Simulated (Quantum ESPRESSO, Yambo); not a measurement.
# Excitons of SnGeH2 (chair-type functionalised monolayer): kernels and approximations, part 3 of 4

Aim: follow the lowest exciton of SnGeH2 (chair-type functionalised monolayer) as the mesh is refined.

Quantum ESPRESSO 7.5 and Yambo 5.3.0; PBE and many-body steps on it, plane waves. Known limits of the many-body steps: not at the basis limit; no spin-orbit coupling; bindings not settled in the k mesh.

So far. Step 10 (Finite momentum (q 3)): The lowest state lies at 1.948 eV.

## Step 12: Kernel block larger than the screening

Level of this step: Bethe-Salpeter equation on PBE with a scissors shift, plane waves, norm-conserving pseudopotentials (Yambo).

Input file bse9.in:

```
optics
bss
bse
em1s
dipoles
rim_cut
rim_w
RandQpts= 3000000
RandGvec= 100 RL
CUTGeo= "slab z"
RandGvecW= 9 RL
Chimod= "HARTREE"
BSKmod= "SEX"
BSEmod= "resonant"
BSSmod= "d"
BSENGexx= 30 Ry
BSENGBlk= 27.5 Ry
% BSEQptR
 1 | 1 |
%
% BSEBands
 22 | 24 |
%
% BEnRange
 0 | 4 | eV
%
% BDmRange
 0.1 | 0.1 | eV
%
BEnSteps= 81
% BLongDir
 1 | 0 | 0 |
%
% BndsRnXs
 1 | 60 |
%
NGsBlkXs= 5.5 Ry
% LongDrXs
 1 | 1 | 0 |
%
% KfnQP_E
 0.792 | 1.0 | 1.0 |
%
WRbsWF
```

On the command line:

```console
$ OMP_NUM_THREADS=1 mpirun -n 4 yambo -F bse9.in -J bse9,bse2_W -C bse9 > bse9.log
```

What it wrote:

```text
 Yambo, version 5.3.0

 [02] CORE Variables Setup
 =========================

  [... cell, symmetries and grids as in the set-up ...]

  [02.05] Energies & Occupations
  ==============================

  [X] === General ===
  [X] Electronic Temperature                        :  0.000000  0.000000 [eV K]
  [X] Bosonic    Temperature                        :  0.000000  0.000000 [eV K]
  [X] Finite Temperature mode                       : no
  [X] El. density                                   :  0.16143E+24 [cm-3]
  [X] Fermi Level                                   : -2.002869 [eV]

  [X] === Gaps and Widths ===
  [X] Conduction Band Min                           :  0.608571 [eV]
  [X] Valence Band Max                              :  0.000000 [eV]
  [X] Filled Bands                                  :  23
  [X] Empty Bands                                   :   24  103
  [X] Direct Gap                                    :  0.608571 [eV]
  [X] Direct Gap localized at k                     :  1
  [X] Indirect Gap                                  :  0.608571 [eV]
  [X] Indirect Gap between kpts                     :  1  1
  [X] Last valence band width                       :  2.590794 [eV]
  [X] 1st conduction band width                     :  3.585725 [eV]

 [03] Transferred momenta grid and indexing
 ==========================================

 IBZ Q-points                                      :   7
 BZ  Q-points                                      :   36

 K/Q-points units:
 rlu = crystal or reduced units; cc = cartesian coordinates; iku = interal k-units

 Q [1]          [rlu]:  0.000000  0.000000  0.000000
 Q [2]          [rlu]:  0.57692E-17  0.16667       0.0000
 Q [3]          [rlu]:  0.11538E-16  0.33333       0.0000
[...]
Eqp @ K [4]
[...]
Eqp @ K [5]
[...]
Eqp @ K [6]
[...]
Eqp @ K [7]
[...]
8.98026   9.00160   9.13105   9.39556  10.18243  10.20152  10.44865  10.60834
   11.18101  11.41506  12.65032  12.78004  13.18772  13.27340  13.46139  14.54616

 [07] Dipoles
 ============

  [07.01] Setup: observables and procedures
  =========================================

  [WARNING] [r,Vnl^pseudo] included in position and velocity dipoles.

  [WARNING] In case H contains other non local terms, these are neglected

 [08] Static Dielectric Matrix
 =============================

 [09] Bethe Salpeter Equation driver
 ===================================

 [WARNING] Coulomb cutoff at q=0. Default/Suggested Lkind= bar

  [09.01] Bethe Salpeter Equation @q1
  ===================================

   [09.01.01] Transition pre-analysis @q1
   ======================================

   [09.01.02] Transition Groups build-up @q1
   =========================================

   [BSK] Transition groups (total):  14
   [BSK] Size (resonant):   72
   [BSK]         (total):   72
   [BSK] N. of matrices :  1

   [09.01.03] Loading Dipoles @q1
   ==============================

   [09.01.04] Independent Particles properties @q1
   ===============================================

   Optical renormalization       :  32.12534 [a.u.]
   Polarizability dimension      : length

   ==========================================================

   [BSE] Exchange components :   5367
   [BSE] Correlation components :   4729   7577

    [09.01.05.01] RIM-W interpolation
    =================================

    [WARNING] RIM-W works only for 2D semiconductors with slab cutoff
    Found compatible q grid: 2D
    q_min[ 1 ]:  0.16667      0.57511E-12   0.0000     [rlu]
     0.166667  0.083333  0.000000 [iku]
    q_min[ 2 ]:  0.57692E-17  0.16667       0.0000     [rlu]
     0.87488E-11  0.16667       0.0000     [iku]
    G-vectors :   9

    [09.01.05.02] Screened interaction header I/O

[ERROR] STOP signal received while in[09.01.05.02] Screened interaction header I/O
[ERROR] Using screening with less G than Weh interaction
```

The run stopped with an error.

The program's words: [ERROR] STOP signal received while in[09.01.05.02] Screened interaction header I/O [ERROR] Using screening with less G than Weh interaction

The fault put into this input: kernel block larger than the screening.

## Step 13: Empty states on the mesh, 9×9×1 mesh, 43 bands

This step: Quantum ESPRESSO 7.5; DFT, PBE, plane waves, norm-conserving pseudopotentials.

Input file pw.in:

```
&control
  calculation = 'nscf'
  prefix = 'x'
  outdir = 'o'
  pseudo_dir = 'pseudo'
/
&system
  ibrav = 0
  nat = 4
  ntyp = 3
  ecutwfc = 116.0
  nbnd = 43
  force_symmorphic = .true.
/
&electrons
  conv_thr = 1e-9
  electron_maxstep = 80
  diago_full_acc = .true.
  diago_thr_init = 5e-6
/
ATOMIC_SPECIES
  Ge 72.63 Ge.upf
  Sn 118.71 Sn.upf
  H 1.008 H.upf
CELL_PARAMETERS angstrom
  4.3994631088 -0.0000000002 0.0000000000
  -2.1997315542 3.8100468153 0.0000000000
  0.0000000000 0.0000000000 17.0000000000
ATOMIC_POSITIONS crystal
  Ge 0.3333333333 0.6666666667 0.5282999711
  Sn 0.6666666667 0.3333333333 0.4825458173
  H 0.3333333333 0.6666666667 0.6197186829
  H 0.6666666667 0.3333333333 0.3803472934
K_POINTS automatic
  9 9 1 0 0 0
```

On the command line:

```console
$ OMP_NUM_THREADS=1 mpirun -n 4 pw.x -nk 4 -in pw.in > pw.out
```

What it wrote:

```text
[banner, memory and clock lines left out]
Program PWSCF v.7.5 starts

     Atomic positions and unit cell read from directory:
     o/x.save/

     Message from routine setup:
     using ibrav=0 with symmetry is DISCOURAGED, use correct ibrav instead

     G-vector sticks info

     bravais-lattice index     =            0
     lattice parameter (alat)  =       8.3138  a.u.
     unit-cell volume          =    1922.9833 (a.u.)^3
     number of atoms/cell      =            4
     number of atomic types    =            3
     number of electrons       =        46.00
[...]
-165.0193-130.8570-112.1652-112.1652-112.1133 -86.6486 -86.6486 -86.6000
[...]
9.5898  10.1474  10.9918

          k = 0.0000 0.2566 0.0000 ( 40529 PWs)   bands (ev):

  -165.0193-130.8570-112.1652-112.1652-112.1133 -86.6486 -86.6486 -86.6000
[...]
1.9450   2.1783   3.0221   3.0508   3.3396   3.7760   4.8988   5.3942
     6.3930   6.4498   7.0943   7.9580   8.2369   8.8635   8.8878   9.0434
     9.3951   9.9166  10.3798

          k = 0.0000 0.3849 0.0000 ( 40573 PWs)   bands (ev):

     [... further k-points ...]

     highest occupied, lowest unoccupied level (ev):    -2.0029   -1.3943

     XML data file, pseudopotentials, collected wavefunctions
```

The job ended after 27 s (4 MPI ranks; peak memory 1.3 GiB; 1.8 min of CPU time).

Numbers from this step:

- gap: 0.6086 eV
- k of the valence top: 0, 0, 0
- k of the conduction bottom: 0, 0, 0
- least direct gap: 0.6086 eV
- k points computed: 12
- lowest point of the top converged band, above the valence top: 11.31 eV

On this mesh the gap is 0.609 eV.

## Step 14: Conversion and set-up

This step: Yambo 5.3.0; conversion and set-up on PBE, plane waves, norm-conserving pseudopotentials.

On the command line:

```console
$ (cd o/x.save; p2y > p2y.log; mv SAVE ../..); yambo > setup.log
```

What it wrote:

```text
 Yambo, version 5.3.0

 [02] CORE Variables Setup
 =========================

  [02.01] Unit cells
  ==================

  Cell kind             :  HCP
  Atoms in the cell     :  Ge  Sn  H
  number of Ge atoms    :  1
  number of Sn atoms    :  1
  number of H  atoms    :  2

  List of atomic masses
  Mass of Ge    :  72.63000
  Mass of Sn    :  118.7100
  Mass of H     :  1.008000

  List of atomic coordinates    : [cc]
  Ge1       : -0.16373E-09   4.8000       16.972      order 1
  Sn1       :   4.15689   2.39998  15.50195  order 2
[...]
K/Q-points units:
 rlu = crystal or reduced units; cc = cartesian coordinates; iku = interal k-units

 Q [ 1]         [rlu]:  0.000000  0.000000  0.000000
 Q [ 2]         [rlu]:  0.38461E-17  0.11111       0.0000
 Q [ 3]         [rlu]:  0.76923E-17  0.22222       0.0000
[...]
Q [ 8]         [rlu]:  0.111111  0.333333  0.000000
 Q [ 9]         [rlu]:  0.111111  0.444444  0.000000
 Q [10]         [rlu]:  0.222222  0.222222  0.000000
 Q [11]         [rlu]:  0.222222  0.333333  0.000000
 Q [12]         [rlu]:  0.333333  0.333333  0.000000

  [03.01] X indexes
  =================

   [03.01.01] Sigma indexes
   ========================

 [06] Game Over & Game summary
```

## Step 15: k mesh (9×9×1)

This step: Bethe-Salpeter equation on PBE with a scissors shift, plane waves, norm-conserving pseudopotentials.

Input file bse10.in:

```
optics
bss
bse
em1s
dipoles
rim_cut
rim_w
RandQpts= 3000000
RandGvec= 100 RL
CUTGeo= "slab z"
RandGvecW= 9 RL
Chimod= "HARTREE"
BSKmod= "SEX"
BSEmod= "resonant"
BSSmod= "d"
BSENGexx= 30 Ry
BSENGBlk= 4 Ry
% BSEQptR
 1 | 1 |
%
% BSEBands
 21 | 25 |
%
% BEnRange
 0 | 5 | eV
%
% BDmRange
 0.1 | 0.1 | eV
%
BEnSteps= 101
% BLongDir
 1 | 0 | 0 |
%
% BndsRnXs
 1 | 43 |
%
NGsBlkXs= 4 Ry
% LongDrXs
 1 | 1 | 0 |
%
% KfnQP_E
 0.792 | 1.0 | 1.0 |
%
WRbsWF
```

On the command line:

```console
$ OMP_NUM_THREADS=1 mpirun -n 4 yambo -F bse10.in -J bse10 -C bse10 > bse10.log
```

What it wrote:

```text
 Yambo, version 5.3.0

 [02] CORE Variables Setup
 =========================

  [... cell, symmetries and grids as in the set-up ...]

  [02.05] Energies & Occupations
  ==============================

  [X] === General ===
  [X] Electronic Temperature                        :  0.000000  0.000000 [eV K]
  [X] Bosonic    Temperature                        :  0.000000  0.000000 [eV K]
  [X] Finite Temperature mode                       : no
  [X] El. density                                   :  0.16143E+24 [cm-3]
[...]
< -Wc [G = 5,G`=0] > 0.303130E-4  0.00000 * < -Wc [G = 6,G`=0] >-0.809738E-5         NaN
     < -Wc [G = 7,G`=0] >-0.810004E-5  0.00000 * < -Wc [G = 8,G`=0] > 0.440906E-6  0.00000
     < -Wc [G = 9,G`=0] > 0.441033E-6  0.00000

    [09.01.05.04] Screened interaction header I/O
    =============================================

    [09.01.05.05] Main kernel loop
    ==============================

    [09.01.05.06] Wave-Function Phases
    ==================================

    [BSE] WF phases found       :  87.50000 [o/o]

   [09.01.06] BSE solver(s) @q1
   ============================

   [09.01.07] Diago Solver @q1
   ===========================

 [12] Game Over & Game summary
```

Hardware: 4 MPI ranks.

This step gave:

```yaml
transitions_in_the_window: 486
direct_gap_of_the_transition_levels: 1.401 eV
lowest_state: 0.8754 eV
first_strong_exciton_over_a_fiftieth_of_the_strongest_listed: 0.8754 eV
binding_of_the_lowest_state_below_the_direct_gap: 0.5252 eV
```

The lowest state lies at 0.875 eV, 0.525 eV under the direct gap.

Sheet polarisability (bohr); field along x; broadening 0.1 eV; transition window only. Limits: finite bands, cutoff and mesh; no spin-orbit coupling; exciton not shown settled in the k mesh. Table of Im polarisability of the sheet by photon energy; read off at these points:

```csv
photon energy (eV),BSE,no electron-hole interaction
0.00,1.13,0.417
0.15,1.60,0.511
0.25,2.11,0.594
0.40,3.51,0.767
0.55,7.01,1.03
0.70,19.6,1.48
0.80,50.7,1.97
0.90,75.2,2.76
0.95,51.4,3.35
1.10,13.5,6.98
1.20,7.31,13.8
1.35,3.94,54.7
1.50,2.79,34.9
1.60,2.57,14.1
1.75,2.95,5.56
1.90,5.27,3.11
2.05,17.4,2.23
2.10,23.4,2.10
2.15,20.8,2.03
2.30,6.45,2.24
2.45,4.02,3.64
2.55,4.41,7.00
2.70,8.89,19.6
2.85,31.2,6.52
2.90,34.3,4.69
2.95,25.7,3.68
3.10,13.7,2.77
3.25,7.20,3.64
3.40,3.98,8.76
3.50,2.62,17.4
3.65,1.66,16.5
3.80,1.63,22.7
3.90,2.19,18.1
4.05,6.29,6.40
4.10,8.04,4.69
4.20,4.99,3.07
4.30,3.30,2.52
4.45,2.39,3.00
4.60,1.43,7.33
4.75,1.20,8.98
4.85,0.890,9.34
5.00,0.800,9.56
```

The window of bands is narrower than in the first exciton run, so this row is not like for like with it.

## Step 16: Empty states on the mesh, 12×12×1 mesh, 43 bands

This step: Quantum ESPRESSO 7.5; DFT, PBE, plane waves, norm-conserving pseudopotentials.

pw.in, as its differences from that of step 13:

```diff
@@ -34,2 +34,2 @@
 K_POINTS automatic
-  9 9 1 0 0 0
+  12 12 1 0 0 0
```

On the command line:

```console
$ OMP_NUM_THREADS=1 mpirun -n 4 pw.x -nk 4 -in pw.in > pw.out
```

What it wrote:

```text
[banner, memory and clock lines left out]
Program PWSCF v.7.5 starts

     Atomic positions and unit cell read from directory:
     o/x.save/

     Message from routine setup:
     using ibrav=0 with symmetry is DISCOURAGED, use correct ibrav instead

     G-vector sticks info

     bravais-lattice index     =            0
     lattice parameter (alat)  =       8.3138  a.u.
     unit-cell volume          =    1922.9833 (a.u.)^3
     number of atoms/cell      =            4
     number of atomic types    =            3
     number of electrons       =        46.00
[...]
-165.0193-130.8570-112.1652-112.1652-112.1133 -86.6486 -86.6486 -86.6000
[...]
9.8012  10.2222  11.2056

          k = 0.0000 0.1925 0.0000 ( 40593 PWs)   bands (ev):

  -165.0193-130.8570-112.1652-112.1652-112.1133 -86.6486 -86.6486 -86.6000
[...]
1.7320   1.9953   2.5959   2.7208   3.3372   3.6196   4.9571   5.3561
     6.1078   6.4807   7.2644   7.9068   8.5007   8.7180   9.0336   9.2891
     9.7741  10.2205  10.2572

          k = 0.0000 0.2887 0.0000 ( 40543 PWs)   bands (ev):

     [... further k-points ...]

     highest occupied, lowest unoccupied level (ev):    -2.0029   -1.3943

     XML data file, pseudopotentials, collected wavefunctions
```

Wall time 45 s (4 MPI ranks); peak memory 1.3 GiB; 3 min of CPU time.

This step gave:

```yaml
gap: 0.6086 eV
k_of_the_valence_top: 0, 0, 0
k_of_the_conduction_bottom: 0, 0, 0
least_direct_gap: 0.6086 eV
k_points_computed: 19
lowest_point_of_the_top_converged_band_above_the_valence_top: 11.18 eV
```

On this mesh the gap is 0.609 eV.

## Step 17: Conversion and set-up

This step: Yambo 5.3.0; conversion and set-up on PBE, plane waves, norm-conserving pseudopotentials.

On the command line:

```console
$ (cd o/x.save; p2y > p2y.log; mv SAVE ../..); yambo > setup.log
```

What it wrote:

```text
 Yambo, version 5.3.0

 [02] CORE Variables Setup
 =========================

  [02.01] Unit cells
  ==================

  Cell kind             :  HCP
  Atoms in the cell     :  Ge  Sn  H
  number of Ge atoms    :  1
  number of Sn atoms    :  1
  number of H  atoms    :  2

  List of atomic masses
  Mass of Ge    :  72.63000
  Mass of Sn    :  118.7100
  Mass of H     :  1.008000

  List of atomic coordinates    : [cc]
  Ge1       : -0.16373E-09   4.8000       16.972      order 1
  Sn1       :   4.15689   2.39998  15.50195  order 2
[...]
rlu = crystal or reduced units; cc = cartesian coordinates; iku = interal k-units

 Q [ 1]         [rlu]:  0.000000  0.000000  0.000000
 Q [ 2]         [rlu]:  0.28846E-17  0.83333E-01   0.0000
 Q [ 3]         [rlu]:  0.57692E-17  0.16667       0.0000
[...]
Q [ 8]         [rlu]:  0.083333  0.083333  0.000000
 Q [ 9]         [rlu]:  0.083333  0.166667  0.000000
 Q [10]         [rlu]:  0.083333  0.250000  0.000000
     [... 7 further rows ...]
 Q [18]         [rlu]:  0.250000  0.333333  0.000000
 Q [19]         [rlu]:  0.333333  0.333333  0.000000

  [03.01] X indexes
  =================

   [03.01.01] Sigma indexes
   ========================

 [06] Game Over & Game summary
```

(Part 3 of 4 ends here.)

[Paths, hosts, dates, memory and timing lines, banners, echoed tables and standing remarks are left out of the program output.]

[Logs are printed without paths, hosts, clocks, repeated set-up lines and the standing remarks that a program may print on its own settings, such as how far it seeks lower states.]

[Runs of the session that timed out or met a known fault of the program may be left out.]

[Hosts, paths, dates, database ids (printed as entryN), source tags and the programs' standing remarks are cut or masked in the printed files.]
